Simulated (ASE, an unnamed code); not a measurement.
# 1/2<111> screw dislocation dipole in Li (150 atoms): cost and accuracy of settings, part 2 of 2

One fixed geometry of 1/2<111> screw dislocation dipole in Li (150 atoms) is solved on a ladder of settings.

unnamed code; Kohn-Sham DFT, PBE, PAW (set soft_2), plane waves.

The cell: 150 Li. The cell is under 6 Å thick along one periodic direction. The host structure and its lattice constant were typed by rule, without a check against the phase diagram.

So far. Step 5 (Cutoff 250 eV): Forces differ from the reference by 0.58 meV/Å r.m.s.; the energy by +36 meV/atom. The setting is coarser than the default on purpose.

## 6. Support functions low

The level low is asked for. Here it resolves to the same grid and radius as in the run with support functions medium, so the basis is not new.

This step: Kohn-Sham DFT, PBE, PAW (set soft_2), localised support functions (low) (unnamed code).

File input.yaml:

```yaml
crystal:
  lattice:
    - [42.98854, 0.0, 0.0]
    - [0.0, 24.81945, -1.51985]
    - [0.0, 0.0, 3.03975]
  atoms:
    [... the 150 atom lines of step 2 ...]
kpoints:
  mp_grid: { grid: [1, 1, 7] }
hamiltonian:
  xc: pbe
scf:
  occupations: { method: cold, width: 0.15 }
  eigensolver: { kind: { support_functions: { accuracy: low } } }
  max_iter: 150
output:
  forces: true
  stress: true
```

Launch:

```
$ dft run input.yaml --threads 4 --pin off --max-ram 8192MiB --backend cpu --events-out ev --progress --plain --runs-dir out
```

Numbers of over 12 decimals in the logs are rounded to 6 here.

Log:

```text
[...]
Crystal: 150 atoms, lattice volume = 3243.267 Å³
Basis set: ecut = 420 eV, 63045 PW (Γ), exchange–correlation on 576×360×48 points (8 copies of the dense FFT grid, shifted against one another)
Bands: 270, of which v1, the nominal top of the filled ones, is band 225 counted from 1 (224 counted from 0)
Symmetry: 1 space group operations
k-points: 4 of 7 (time reversal used)
[...]
Eigensolver: Support functions (low, 180×108×12 points, laid for a spacing of at most 0.257060 Å, radius 4.165144 Å, 1 species' potentials softened for the grid, 1 wholly corrected for its errors in the mean over positions, 1 with the egg-box correction, energy correction by stochastic trace)
[...]
SCF iter   1: F=—  HF=-30693.084579 eV  |F-HF|=—  |Δ(HF+E_count)|=         —  Δρ=3.75e-3  dr2=8.49e-1  ethr=1.00e-1
[...]
SCF iter   8: F=—  HF=-30702.506122 eV  |F-HF|=—  |Δ(HF+E_count)|=   1.19e-3  S|Δr|=    0.00e0  Δρ=1.07e-6  dr2=2.18e-8  ethr=5.22e-11  κ⁻¹=9.3e-8(r=6)
SCF iter   9: F=-30702.507024 eV  HF=-30702.507024 eV  |F-HF|=1.84e-8  |Δ(HF+E_count)|=   9.02e-4  S|Δr|=    0.00e0  Δρ=6.71e-7  dr2=7.50e-9  ethr=4.85e-12
SCF 1 converged in 9 iterations: F = -30702.514760 eV  dr2 = 7.50e-9
[...]
SCF converged after 9 iterations
[...]
Free energy (F): -30702.514760 eV
[...]
Internal energy: -30702.482210 eV  (E = F + TS)
E sigma→0 (E₀):  -30702.503910 eV
Entropy (-TS):   -0.032550 eV (-0.217 meV/atom)
Fermi energy:    0.796086 eV
[...]
Σ components = -30702.514760   (vs F -30702.514760, Δ=0.00e0)
--- Forces (eV/Å), atoms counted from 1 ---
  atom   1  Li    -0.05150662     0.02132404    -0.01064478
  atom   2  Li     0.03948104    -0.03316935     0.02129795
  atom   3  Li    -0.06213006     0.03219653     0.00048114
  atom   4  Li     0.02480319    -0.03598295     0.01058877
[...]
atom 150  Li    -0.03208218     0.01293360    -0.00662455
  max |Σ_I F_I| component: 6.65e-2 eV/Å
--- Stress (GPa, compression-positive) ---
       -0.719737      -0.040944       0.003943
       -0.040944      -0.696259       0.183329
        0.003943       0.183329      -1.043401
  P = ⅓ Tr σ = -0.8198 GPa (-8.198 kbar)
--- Band table (eV) ---
[...]
```

The job ended after 2.2 min (4 threads of Arm Neoverse V2, shared host; peak memory 3.3 GiB; 8.5 min of CPU time).

Keys that differ from the reference: support_functions.accuracy = "low" and scf.max_iter = 150.

Forces differ from the reference by 1.4 meV/Å r.m.s.; the energy by -0.096 meV/atom.

## 7. Γ point alone

Γ alone is the cheapest sampling; it is sound only if the cell is large enough.

This step: Kohn-Sham DFT, PBE, PAW (set soft_2), plane waves (unnamed code).

input.yaml, the sections that differ from step 6:

```yaml
kpoints:
  mp_grid: { grid: [1, 1, 1] }
scf:
  occupations: { method: cold, width: 0.15 }
output:
  forces: true
  stress: true
  populations: intrinsic
  dos:
    method: { smearing: { sigma: 0.08 } }
    de: 0.1
    projected: { site_lists: { Li: [Li] } }
  eigenvalues: true
# crystal, hamiltonian: as in step 6
```

Log:

```text
[...]
Crystal: 150 atoms, lattice volume = 3243.267 Å³
Basis set: ecut = 420 eV, 63045 PW (Γ), exchange–correlation on 576×360×48 points (8 copies of the dense FFT grid, shifted against one another)
Bands: 375, of which v1, the nominal top of the filled ones, is band 225 counted from 1 (224 counted from 0)
Symmetry: 1 space group operations
[...]
k-points: 1
[...]
SCF iter   1: F=—  HF=-30832.069364 eV  |F-HF|=—  |Δ(HF+E_count)|=         —  Δρ=2.90e-3  dr2=3.27e-1  ethr=1.77e-3  ⟨swp⟩=9.0  Hψ=2077  notcnv=0  defer=47
[...]
SCF iter  18: F=-30832.141635 eV  HF=-30832.141635 eV  |F-HF|=2.46e-8  |Δ(HF+E_count)|=   7.78e-9  S|Δr|=    0.00e0  Δρ=3.87e-7  dr2=2.61e-8  ethr=2.22e-11  ⟨swp⟩=1.0  Hψ=636  notcnv=0
WARN: on these k-points the computed levels leave a gap of 0.2489 eV at the electron count, 1.7 widths of the cold smearing (0.1500 eV); against the step filling of these same bands (every level under the gap full, every level over it empty) smearing changes F+E_penalty+E_count by +180.472 meV and its σ→0 estimate by +53.368 meV; [...]
SCF 1 converged in 18 iterations: F = -30832.141635 eV  dr2 = 2.61e-8
[...]
SCF converged after 18 iterations
[...]
Free energy (F): -30832.141635 eV
[...]
Internal energy: -30832.522948 eV  (E = F + TS)
E sigma→0 (E₀):  -30832.268739 eV
Entropy (-TS):   0.381313 eV (2.542 meV/atom)
Fermi energy:    -0.205875 eV
[...]
--- Forces (eV/Å), atoms counted from 1 ---
  atom   1  Li    -0.06465059     0.02166006    -0.00809677
  atom   2  Li     0.05074857    -0.04053187     0.02483912
  atom   3  Li    -0.07804912     0.03877134     0.00252812
  atom   4  Li     0.03384458    -0.04523066     0.01071771
  atom   5  Li     0.00961882     0.01377798    -0.00966268
  atom   6  Li     0.02103976     0.00919575     0.00095016
  atom   7  Li    -0.00276195     0.00712812     0.00382862
  atom   8  Li    -0.04894667    -0.01872138     0.00867577
  atom   9  Li    -0.01705393    -0.00269431    -0.00061424
  atom  10  Li     0.03546578     0.02610478    -0.00459351
  atom  11  Li     0.01814864     0.05038068     0.00550160
  atom  12  Li     0.01735665     0.02460332    -0.00469407
  atom  13  Li     0.03192442     0.00587725    -0.00776486
  atom  14  Li    -0.01586076     0.00930386    -0.00489390
[...]
atom 149  Li     0.00601684    -0.01433383     0.00321456
  atom 150  Li    -0.03967060     0.01368227    -0.00263442
  max |Σ_I F_I| component: 5.18e-6 eV/Å
--- Stress (GPa, compression-positive) ---
        0.319888      -0.010742       0.015635
       -0.010742      -0.610444       0.006457
        0.015635       0.006457     -10.546716
  P = ⅓ Tr σ = -3.6124 GPa (-36.124 kbar)
--- Band table (eV) ---
[...]
--- intrinsic populations: 150 sites ---
  site symbol       q [e]
     0     Li      3.0003
     1     Li      2.9970
     2     Li      3.0020
[...]
149     Li      3.0031
  spilling = -0.000000 (of n_electrons = 450.000000)
```

Wall time 57 s (4 threads); peak memory 3.3 GiB; 3.7 min of CPU time.

Notices of the run: smearing energy in gap.

Forces differ from the reference by 6.2 meV/Å r.m.s.; the energy by -864 meV/atom and the pressure by -2.8 GPa. The setting is coarser than the default on purpose.

## 8. Dispersion D3(BJ)+ATM

Semilocal functionals miss long-range dispersion, so a term for it is added. Such a term doesn't depend on the density, so the levels stay.

This step: Kohn-Sham DFT, PBE+D3(BJ) with three-body term, PAW (set soft_2), plane waves (unnamed code).

input.yaml, the sections that differ from step 7:

```yaml
kpoints:
  mp_grid: { grid: [1, 1, 7] }
hamiltonian:
  xc: pbe
  dispersion: d3bjatm
output:
  forces: true
  stress: true
  populations: intrinsic
  dos:
    method: { smearing: { sigma: 0.1 } }
    de: 0.1
    projected: { site_lists: { Li: [Li] } }
  eigenvalues: true
# crystal, scf: as in step 7
```

Log:

```text
[...]
Crystal: 150 atoms, lattice volume = 3243.267 Å³
Basis set: ecut = 420 eV, 63045 PW (Γ), exchange–correlation on 576×360×48 points (8 copies of the dense FFT grid, shifted against one another)
Bands: 375, of which v1, the nominal top of the filled ones, is band 225 counted from 1 (224 counted from 0)
Symmetry: 1 space group operations
[...]
k-points: 4 of 7 (time reversal used)
[...]
SCF iter   1: F=—  HF=-30725.434005 eV  |F-HF|=—  |Δ(HF+E_count)|=         —  Δρ=2.93e-4  dr2=3.10e-2  ethr=1.77e-3  ⟨swp⟩=11.8  Hψ=9627  notcnv=0  defer=142
[...]
SCF iter   6: F=—  HF=-30725.422558 eV  |F-HF|=—  |Δ(HF+E_count)|=   7.88e-4  S|Δr|=    0.00e0  Δρ=1.61e-6  dr2=3.50e-7  ethr=1.02e-9  ⟨swp⟩=2.0  Hψ=2035  notcnv=0  defer=142
SCF iter   7: F=-30725.422558 eV  HF=-30725.422558 eV  |F-HF|=9.09e-9  |Δ(HF+E_count)|=   4.90e-8  S|Δr|=    0.00e0  Δρ=4.80e-7  dr2=2.35e-8  ethr=2.22e-11  ⟨swp⟩=14.0  Hψ=7643  notcnv=0
SCF 1 converged in 7 iterations: F = -30725.422558 eV  dr2 = 2.35e-8
[...]
SCF converged after 7 iterations
[...]
Free energy (F): -30725.422558 eV
[...]
Internal energy: -30725.389877 eV  (E = F + TS)
E sigma→0 (E₀):  -30725.411664 eV
Entropy (-TS):   -0.032681 eV (-0.218 meV/atom)
Fermi energy:    0.796426 eV
[...]
Σ components = -30725.422558   (vs F -30725.422558, Δ=0.00e0)
--- Forces (eV/Å), atoms counted from 1 ---
  atom   1  Li    -0.05116290     0.02164104    -0.00780457
  atom   2  Li     0.03939486    -0.03369949     0.02454060
  atom   3  Li    -0.06201695     0.03223097     0.00212783
  atom   4  Li     0.02524566    -0.03628271     0.01137886
[...]
atom 150  Li    -0.03131954     0.01368797    -0.00320760
  max |Σ_I F_I| component: 2.95e-6 eV/Å
--- Stress (GPa, compression-positive) ---
       -1.785407      -0.040766       0.003796
       -0.040766      -1.752656       0.183580
        0.003796       0.183580      -2.110687
  P = ⅓ Tr σ = -1.8829 GPa (-18.829 kbar)
--- Band table (eV) ---
[...]
--- intrinsic populations: 150 sites ---
  site symbol       q [e]
     0     Li      2.9957
     1     Li      2.9986
     2     Li      2.9997
[...]
149     Li      3.0038
  spilling = 0.000000 (of n_electrons = 450.000000)
```

The job ended after 6.2 min (4 threads; peak memory 7 GiB).

Forces differ from the reference by 0.37 meV/Å r.m.s.; the pressure by -1.1 GPa.

## 9. The ladder side by side

Each row is set against the plane-wave reference (Kohn-Sham DFT, PBE, PAW (set soft_2), plane waves; r.m.s. force component 0.0261 eV/Å). Energies are set beside the reference only for runs with its functional, potentials and electron count. The program adds a Pulay correction for the finite basis to its stress, so pressure follows the cutoff otherwise than in a code without one. Times are for 4 threads of Arm Neoverse V2, shared host. The reference's time includes the DOS, ELF and grids, which some other runs skip.

| run | Δ force, r.m.s. (meV/Å) | Δ energy (meV/atom) | Δ pressure (GPa) | cycles | time | host memory (GiB) |
| --- | --- | --- | --- | --- | --- | --- |
| reference | - | - | - | 7 | 6.6 min | 7.0 |
| support functions medium | 1.42 | -0.0963 | -0.0015 | 9 | 2.1 min | 3.3 |
| cutoff 350 eV | 0.01 | 0.161 | -3.0e-4 | 7 | 5.2 min | 5.7 |
| cutoff 250 eV | 0.584 | 35.7 | -0.003 | 7 | 3.3 min | 5.5 |
| support functions low | 1.42 | -0.0963 | -0.0015 | 9 | 2.2 min | 3.3 |
| Γ point alone | 6.18 | -864 | -2.79 | 18 | 57 s | 3.3 |
| dispersion D3(BJ)+ATM | 0.371 | - | -1.06 | 7 | 6.2 min | 7.0 |

## 10. The reference in detail

The comparisons rest on this run, so its electronic structure is set out here.

Length of the force by element:

| element | coordination | atoms | mean length of the force (eV/Å) | spread | least | most |
| --- | --- | --- | --- | --- | --- | --- |
| Li | all | 150 | 0.0394 | 0.0224 | 0.0019 | 0.123 |

Intrinsic-atomic-orbital charges by element:

| element | coordination | atoms | mean charge (e) | spread | least | most |
| --- | --- | --- | --- | --- | --- | --- |
| Li | all | 150 | 0 | 0.0044 | -0.0121 | 0.0125 |

States in the cell by windows of 0.5 eV, zero at the Fermi level; the larger projections on atomic orbitals stand beside the total:

| from (eV) | to (eV) | total | Li s |
| --- | --- | --- | --- |
| -10 | -4 | 0.0 | 0.0 |
| -4 | -3.5 | 0.1 | 0.1 |
| -3.5 | -3 | 6.9 | 6.9 |
| -3 | -2.5 | 12.1 | 12.0 |
| -2.5 | -2 | 20.7 | 20.4 |
| -2 | -1.5 | 21.2 | 20.6 |
| -1.5 | -1 | 23.2 | 22.0 |
| -1 | -0.5 | 30.8 | 27.6 |
| -0.5 | 0 | 34.6 | 27.4 |
| 0 | 0.5 | 33.6 | 18.3 |
| 0.5 | 1 | 44.6 | 18.0 |
| 1 | 1.5 | 27.4 | 7.7 |
| 1.5 | 2 | 19.9 | 3.8 |
| 2 | 2.5 | 12.0 | 1.5 |
| 2.5 | 3 | 16.7 | 4.1 |

The curve was stored every 0.10 eV, coarse against its broadening of 0.08 eV, so these counts are rough.

The stored curve holds about 150 of the 450 electrons; the rest, give or take the few that broadening carries across the Fermi level, lie in deeper levels below its range.

The levels nearest the highest filled one (over half full), pooled over k-points and spins:

| level less the highest filled one (eV) | occupation |
| --- | --- |
| -0.0248 | 1.32 |
| -0.0176 | 1.25 |
| -0.0135 | 1.21 |
| -0.0094 | 1.17 |
| -0.0088 | 1.16 |
| 0 | 1.07 |
| 0.0088 | 0.988 |
| 0.0117 | 0.96 |
| 0.0191 | 0.889 |
| 0.0201 | 0.879 |
| 0.0307 | 0.781 |
| 0.034 | 0.751 |

Valence density in the ab plane at fractional z = 0.191, with atoms of Li within 0.2 Å of it. It is the smooth field of the valence electrons, not physical close to the nuclei.

Ten steps, logarithmic in the rise over the least value, from '0' (0.0 e/Å³) to '9' (4.8 e/Å³), each cell a mean:
```
00000000036510000000000000000000056400000000
00000010000000000000001000000010000000000000
10000143000000000000014200000342000000000000
00000000000000000000000000000000000000000000
00000000000000000697200000000000000000001563
00000000000000000242000000000000000000000120
00000376200000000000000000001675000000000000
00000588300000000000000000002786000000000000
00000000000000000000000000000000000000000000
01330000000000000353000002420000000000001452
00000000000000000000000000000000000000000000
00000000000005871000000000000000000027850000
00000000000004761000000000000000000026740000
01330000000000000000000002420000000000000000
05883000000000000000000017971000000000000000
00000000000000000000000000000000000000000000
00000000000002551000013100000000000002310000
00000000000000110000000000000000000000000000
00000000025400000000000000000000046300000000
00000000047610000000000000000000067500000000
00000000000000000000002100000000000000000000
30000000000000000000179820000000000000000000
00000000000000000000002100000000000000000000
00000000048720000000000000000000168600000000
```
Columns run along a (16.0 Å, from fractional 0.31 to 0.69 of the cell), rows up along b (24.9 Å). Atoms in or near the plane, at fractional coordinates: Li at (0.50, 0.10), Li at (0.63, 0.50), Li at (0.53, 0.40), Li at (0.57, 0.70), Li at (0.43, 0.50), Li at (0.47, 0.80), Li at (0.37, 0.70).

ELF in the ab plane at fractional z = 0.191, with atoms of Li within 0.2 Å of it. It is the smooth field of the valence electrons, not physical close to the nuclei.

Ten even steps from '0' (0.17 × 1e-1) to '9' (8.96 × 1e-1), each cell a mean:
```
66556665213313664111356766666664124214653212
24664212246666667765311235653212356666666664
02541021036666666764102003530120046766666651
56766544555567765433444566665444455567765444
65556675200015630585026665456664100025620351
76666666533346652222246766666665432356642111
46652243136653224666654567631342146654345665
46641265125641113566654466621463046642125665
54333445667776664323466653334455667777653223
10110267665667640131025300200466665677620230
53333566677665544333466643234566666665543323
56764101256412540266655567763111465215631464
56665322356412431367655567764223566313421465
32222466644456666555676522322566543455666666
03771156310025665433566205860255200025776656
43334677665554445666654443345677655554456676
02566666676410430254101014676666676300101452
24666666666532122566321235667666666532224664
42113565213213666666676531113564123214676656
31002564125302666655666520002563045214676555
34666666655555556776422235666666555555556765
11465311367642013662069602564212466531014651
34676655555555566665322235676555555555566665
65445664125412553101256665556663046303653111
```
Columns run along a (16.0 Å, from fractional 0.31 to 0.69 of the cell), rows up along b (24.9 Å). Atoms in or near the plane, at fractional coordinates: Li at (0.50, 0.10), Li at (0.63, 0.50), Li at (0.53, 0.40), Li at (0.57, 0.70), Li at (0.43, 0.50), Li at (0.47, 0.80), Li at (0.37, 0.70).

Intrinsic-atomic-orbital charges run from -0.01 to +0.01 e. Among metals such projection charges depend strongly on the orbitals used and are no measure of ionicity.

## 11. Structure statistics

These statistics describe the geometry on which the runs were made.

Density 0.533 g/cm³, 21.62 Å³ an atom.

Pair distribution function in bins of 0.1 Å:

| r (Å) | total |
| --- | --- |
| 2.75 | 0.00 |
| 2.85 | 0.14 |
| 2.95 | 2.69 |
| 3.05 | 10.40 |
| 3.15 | 1.54 |
| 3.25 | 0.33 |
| 3.35 | 0.83 |
| 3.45 | 2.98 |
| 3.55 | 3.10 |
| 3.65 | 0.95 |
| 3.75 | 0.21 |
| 3.85 | 0.08 |
| 3.95 | 0.01 |
| 4.05 | 0.01 |
| 4.15 | 0.01 |
| 4.25 | 0.03 |
| 4.35 | 0.00 |
| 4.45 | 0.01 |
| 4.55 | 0.03 |
| 4.65 | 0.11 |
| 4.75 | 0.32 |
| 4.85 | 0.93 |
| 4.95 | 4.62 |
| 5.05 | 1.72 |
| 5.15 | 0.49 |
| 5.25 | 0.11 |
| 5.35 | 0.11 |
| 5.45 | 0.12 |
| 5.55 | 0.32 |
| 5.65 | 1.40 |
| 5.75 | 3.49 |
| 5.85 | 3.91 |
| 5.95 | 2.59 |
| 6.05 | 2.44 |
| 6.15 | 0.97 |
| 6.25 | 0.36 |
| 6.35 | 0.09 |
| 6.45 | 0.07 |
| 6.55 | 0.07 |
| 6.65 | 0.07 |
| 6.75 | 0.14 |
| 6.85 | 0.40 |
| 6.95 | 0.41 |
| 7.05 | 0.48 |

The surroundings of Li74, picked at random, nearest first, numbered as they follow in the input and with coordinates relative to it.

| atom | x | y | z | distance (Å) | intrinsic-atomic-orbital charge (e) | Fx | Fy | Fz (eV/Å) |
| --- | --- | --- | --- | --- | --- | --- | --- | --- |
| Li74 | 0.00 | 0.00 | 0.00 | 0.00 | 0.00 | 0.004 | -0.057 | -0.001 |
| Li103 | 1.43 | 2.44 | -0.84 | 2.95 | 0.00 | -0.008 | 0.022 | -0.011 |
| Li78 | -1.43 | -2.50 | 0.94 | 3.03 | 0.00 | -0.011 | -0.036 | -0.015 |
| Li102 | -1.45 | 2.44 | 1.07 | 3.04 | 0.00 | 0.028 | 0.005 | -0.019 |
| Li74 | 0.00 | 0.00 | -3.04 | 3.04 | 0.00 | 0.004 | -0.057 | -0.001 |
| Li74 | 0.00 | 0.00 | 3.04 | 3.04 | 0.00 | 0.004 | -0.057 | -0.001 |
| Li106 | -2.85 | -0.02 | -1.13 | 3.07 | 0.01 | -0.001 | -0.054 | 0.008 |
| Li75 | 2.89 | -0.03 | 1.05 | 3.08 | 0.00 | -0.038 | -0.023 | 0.019 |
| Li79 | 1.43 | -2.54 | -1.11 | 3.12 | 0.00 | 0.000 | 0.016 | 0.013 |
| Li106 | -2.85 | -0.02 | 1.91 | 3.43 | 0.01 | -0.001 | -0.054 | 0.008 |
| Li102 | -1.45 | 2.44 | -1.97 | 3.46 | 0.00 | 0.028 | 0.005 | -0.019 |
| Li79 | 1.43 | -2.54 | 1.93 | 3.50 | 0.00 | 0.000 | 0.016 | 0.013 |
| Li75 | 2.89 | -0.03 | -1.99 | 3.51 | 0.00 | -0.038 | -0.023 | 0.019 |
| Li78 | -1.43 | -2.50 | -2.10 | 3.57 | 0.00 | -0.011 | -0.036 | -0.015 |
| Li103 | 1.43 | 2.44 | 2.20 | 3.58 | 0.00 | -0.008 | 0.022 | -0.011 |

## 12. Summary of results

| Item | Value |
| --- | --- |
| free energy per atom | -204.6833 eV/atom |
| density | 0.533 g/cm³ |
| pressure | -0.8183 GPa |
| r.m.s. force component | 0.02613 eV/Å |
| wall time of the 7 DFT runs | 27 min |

In words: The change to dispersion D3(BJ)+ATM moves the forces by 0.37 meV/Å r.m.s. Among numerical settings the force difference runs from 0.01 meV/Å (cutoff 350 eV) to 6.2 meV/Å (Γ point alone). Differences between support functions and plane waves include what basis error the plane-wave run still has.

40 levels are partly filled, by over 2 % (on the run's k-points), as in a metal.

[Logs are printed without paths, hosts, clocks, repeated set-up lines and the standing remarks that a program may print on its own settings, such as how far it seeks lower states.]

[Hosts, paths, dates, database ids (printed as entryN), source tags and the programs' standing remarks are cut or masked in the printed files.]
